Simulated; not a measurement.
# Metal on semiconductor: SiC/Be2C/Cd, part 2 of 6

Is SiC/Be2C/Cd a contact for electrons or for holes? The semiconductor is SiC zinc blende(111), undoped, with its far face capped by hydrogen, and the metal is Cd hcp(0001), with Be2C fluorite(111) between them (whole trilayers). After relaxation the nearest pair at the metal is Cd–Be at 3.55 Å, at a slant, too long for a bond. The common net has a side of 3.097 Å, which strains the semiconductor by +0.0 %, the layer between by +1.1 % and the metal by +2.2 %, against typed lattice constants near PBE's. The first steps treat the bulk crystals alone.

PBE DFT, plane waves, PAW files (the session's first sound run).

So far. Step 2 (Layer spacing of the electrode, 6 atoms, electrode SiC …): Little changed from the start: no atom moved by 0.005 Å and no cell edge by 0.1 %.

### 3. Layer spacing of the electrode, 2 atoms, electrode Cd hcp(0001)

System of this step: Cd. It takes space group P6_3/mmc (No. 194, hexagonal). The conventional cell has a = 3.097 Å, b = 3.097 Å, c = 5.612 Å, α = 90.00°, β = 90.00°, γ = 120.00°. Nearest to Cd lie 12 Cd at 3.10 to 3.33 Å.

The electrode is held to the junction's net and relaxed along the normal; its spacing is used for the ideal lead layers.

input.yaml

```yaml
crystal:
  lattice:
    - [3.097, 0.0, 0.0]
    - [-1.5485, 2.6820806755, 0.0]
    - [0.0, 0.0, 5.6117722772]
  atoms:
    - { symbol: Cd, position: [0.0, 0.0, 0.0] }
    - { symbol: Cd, position: [0.3333333333, 0.6666666667, 0.5] }
kpoints:
  mp_grid: { grid: [12, 12, 6] }
scf:
  occupations: { method: fermi_dirac, width: 0.1 }
  max_iter: 150
hamiltonian:
  xc: pbe
relax:
  f_tol: 0.01
  max_steps: 40
  cell: { fix: [a, b, angles] }
```

On the command line:

```console
dft run input.yaml --threads 4 --pin off --max-ram 16384MiB --backend cpu --events-out ev --progress --plain --runs-dir out
```

Numbers of over 12 decimals in the logs are rounded to 6 here.

The log of the run:

```text
[...]
Crystal: 2 atoms, lattice volume = 46.614 Å³
Basis set: ecut = 420 eV, 907 PW (Γ), exchange–correlation on 48×48×80 points (8 copies of the dense FFT grid, shifted against one another)
Bands: 24, of which v1, the nominal top of the filled ones, is band 20 counted from 1 (19 counted from 0)
Symmetry: 24 space group operations
[...]
k-points: 76 of 864
[...]
SCF iter   1: F=—  HF=-16508.894528 eV  |F-HF|=—  |Δ(HF+E_count)|=         —  Δρ=6.00e-4  dr2=1.10e-4  ethr=1.77e-3  ⟨swp⟩=5.6  Hψ=6995  notcnv=0
[...]
SCF iter   6: F=-16508.895151 eV  HF=-16508.895151 eV  |F-HF|=7.64e-11  |Δ(HF+E_count)|=   3.71e-8  Δρ=2.66e-6  dr2=2.79e-9  ethr=1.00e-10  ⟨swp⟩=1.9  Hψ=6083  notcnv=0
SCF 1 converged in 6 iterations: F = -16508.895151 eV  dr2 = 2.79e-9
[...]
relax step   1: F+E_penalty+E_count = -16508.89515131 eV  Δ(F+E_penalty+E_count) = +0.000e0 eV  max|allowed force component| = 1.295e-16 eV/Å  Δτ_max = 0.0000 Å  P = -0.816 GPa  Ω = 46.614 Å³  fix = [a, b, alpha, beta, gamma]  reactions: a -1.506, b -1.506 GPa  (6 SCF iters, dr2 threshold 1.00e-7 eV, accepted)
Crystal: 2 atoms, lattice volume = 46.876 Å³
Basis set: ecut = 420 eV, 919 PW (Γ), exchange–correlation on 48×48×80 points (8 copies of the dense FFT grid, shifted against one another)
[...]
SCF iter   4: F=-16508.895924 eV  HF=-16508.895924 eV  |F-HF|=2.43e-8  |Δ(HF+E_count)|=   9.10e-8  Δρ=1.12e-5  dr2=6.11e-8  ethr=5.00e-10  ⟨swp⟩=2.2  Hψ=6456  notcnv=0
SCF 2 converged in 4 iterations: F = -16508.895924 eV  dr2 = 6.11e-8
relax step   2: F+E_penalty+E_count = -16508.89592359 eV  Δ(F+E_penalty+E_count) = -7.723e-4 eV  max|allowed force component| = 1.110e-16 eV/Å  Δτ_max = 0.0000 Å  P = -1.009 GPa  Ω = 46.876 Å³  energy of the carried Pulay correction = -9.728e-5 eV  fix = [a, b, alpha, beta, gamma]  reactions: a -1.760, b -1.760 GPa  (4 SCF iters, dr2 threshold 2.00e-7 eV, accepted)
Crystal: 2 atoms, lattice volume = 48.684 Å³
Basis set: ecut = 420 eV, 943 PW (Γ), exchange–correlation on 48×48×80 points (8 copies of the dense FFT grid, shifted against one another)
[...]
SCF iter   5: F=-16508.894233 eV  HF=-16508.894233 eV  |F-HF|=6.37e-9  |Δ(HF+E_count)|=   2.50e-7  Δρ=1.68e-5  dr2=9.76e-8  ethr=5.00e-10  ⟨swp⟩=2.4  Hψ=6445  notcnv=0
SCF 3 converged in 5 iterations: F = -16508.894233 eV  dr2 = 9.76e-8
relax step   3: F+E_penalty+E_count = -16508.89423292 eV  Δ(F+E_penalty+E_count) = +1.691e-3 eV  max|allowed force component| = 7.401e-17 eV/Å  Δτ_max = 0.0000 Å  P = -2.146 GPa  Ω = 48.684 Å³  energy of the carried Pulay correction = -7.448e-4 eV  fix = [a, b, alpha, beta, gamma]  (5 SCF iters, dr2 threshold 2.00e-7 eV, rejected (line search))
[...]
relax step   4: F+E_penalty+E_count = -16508.89705139 eV  Δ(F+E_penalty+E_count) = -1.128e-3 eV  max|allowed force component| = 3.701e-17 eV/Å  Δτ_max = 0.0000 Å  P = -1.478 GPa  Ω = 47.558 Å³  energy of the carried Pulay correction = -3.460e-4 eV  fix = [a, b, alpha, beta, gamma]  reactions: a -2.273, b -2.273 GPa  (8 SCF iters, accepted)
[...]
relax step   5: F+E_penalty+E_count = -16508.89705436 eV  Δ(F+E_penalty+E_count) = -2.979e-6 eV  max|allowed force component| = 7.401e-17 eV/Å  Δτ_max = 0.0000 Å  P = -1.565 GPa  Ω = 47.693 Å³  energy of the carried Pulay correction = -3.947e-4 eV  fix = [a, b, alpha, beta, gamma]  reactions: a -2.352, b -2.352 GPa  (4 SCF iters, dr2 threshold 3.13e-8 eV, accepted)
[...]
SCF iter   6: F=-16508.897423 eV  HF=-16508.897423 eV  |F-HF|=3.64e-12  |Δ(HF+E_count)|=  3.64e-12  Δρ=4.27e-8  dr2=6.86e-13  ethr=1.00e-12  ⟨swp⟩=5.0  Hψ=6510  notcnv=0
SCF 6 converged in 6 iterations: F = -16508.897423 eV  dr2 = 6.86e-13
relax step   6: F+E_penalty+E_count = -16508.89742338 eV  Δ(F+E_penalty+E_count) = -3.690e-4 eV  max|allowed force component| = 6.939e-17 eV/Å  Δτ_max = 0.0000 Å  P = -1.569 GPa  Ω = 47.693 Å³  fix = [a, b, alpha, beta, gamma]  reactions: a -2.354, b -2.354 GPa  stress off target by 1.79e-3 GPa on what of the cell is left free  SCF on the basis re-selected at this cell (its energy is not comparable with the rows above)  (6 SCF iters)
basis re-selected at this cell: Δ(F+E_penalty+E_count) = -3.690e-4 eV, ΔP = -0.004 GPa vs the last step (what re-selecting the basis moved, of the pressure what is left beyond the Pulay correction that the steps carried, after the strain that the cell walked since its last selection, with what the two solves' SCF thresholds leave and, on support functions, any second-order correction that the steps lacked; it is no m [...]
SCF converged after 6 iterations
Free energy (F): -16508.897423 eV
[...]
Internal energy: -16508.871415 eV  (E = F + TS)
E sigma→0 (E₀):  -16508.884419 eV
Entropy (-TS):   -0.026008 eV (-13.004 meV/atom)
Fermi energy:    12.956690 eV
[...]
--- Stress (GPa, compression-positive) ---
       -2.354364      -0.000000       0.000000
        0.000000      -2.354364       0.000000
        0.000000       0.000000       0.001790
  P = ⅓ Tr σ = -1.5690 GPa (-15.690 kbar)
--- Relaxed structure (5 steps of the walk, 4 accepted, 1 SCFs on fresh bases) ---
[...]
cell:  # Å, volume = 47.6933 Å³
    - [3.097000, 0, 0.0]
    - [-1.548500, 2.682081, 0.0]
    - [0.0, 0.0, 5.741746]
  atoms:
    - { symbol: Cd, position: [9.251858539620045e-18, -5.088522196306338e-17, 0.0] }
    - { symbol: Cd, position: [0.333333, 0.666667, 0.5] }
```

It took 9.4 s on 4 threads of Arm Neoverse N1, shared host; peak memory 0.38 GiB; 33 s of CPU time.

The steps of the relaxation:

```
step  energy less that of the first step (eV)  largest force component (eV/Å)  pressure (GPa)  volume (Å³)
   1                                   0.0000                          0.0000           -0.82        46.61
   2                                  -0.0008                          0.0000           -1.01        46.88
   3                                   0.0009                          0.0000           -2.15        48.68
   4                                  -0.0019                          0.0000           -1.48        47.56
   5                                  -0.0019                          0.0000           -1.57        47.69
  6*                                  -0.0023                          0.0000           -1.57        47.69
```

Relaxation steps marked * repeat the geometry before them on a plane-wave basis chosen anew for their cell, so energy and pressure can jump there. Relaxation step 3 was tried and not accepted.

The run keeps the 24 symmetry operations that it works with, so distortions that break them were not tested.

| conventional cell, symmetrised | before | after | change |
| --- | --- | --- | --- |
| a (Å) | 3.097 | 3.097 | -0.0 % |
| b (Å) | 3.097 | 3.097 | -0.0 % |
| c (Å) | 5.612 | 5.742 | +2.3 % |
| volume (Å³/atom) | 23.31 | 23.85 | +2.3 % |

Final coordinates:

```cif
data_structure
_symmetry_space_group_name_H-M 'P 1'
_symmetry_Int_Tables_number 1
_cell_length_a 3.0970
_cell_length_b 3.0970
_cell_length_c 5.7417
_cell_angle_alpha 90.000
_cell_angle_beta 90.000
_cell_angle_gamma 120.000
_cell_volume 47.69
loop_
_atom_site_label
_atom_site_type_symbol
_atom_site_fract_x
_atom_site_fract_y
_atom_site_fract_z
_atom_site_occupancy
Cd1 Cd 0.00000 0.00000 0.00000 1
Cd2 Cd 0.33333 0.66667 0.50000 1
```

This step gave:

| Property | Result |
| --- | --- |
| free energy | -16508.8974 eV |
| Fermi energy | 12.96 eV |
| pressure | -1.569 GPa |

The cell grew by 2.3 % in volume.

(Part 2 of 6 ends here.)

[Logs are printed without paths, hosts, clocks, repeated set-up lines and the standing remarks that a program may print on its own settings, such as how far it seeks lower states.]

[Hosts, paths, dates, database ids (printed as entryN), source tags and the programs' standing remarks are cut or masked in the printed files.]
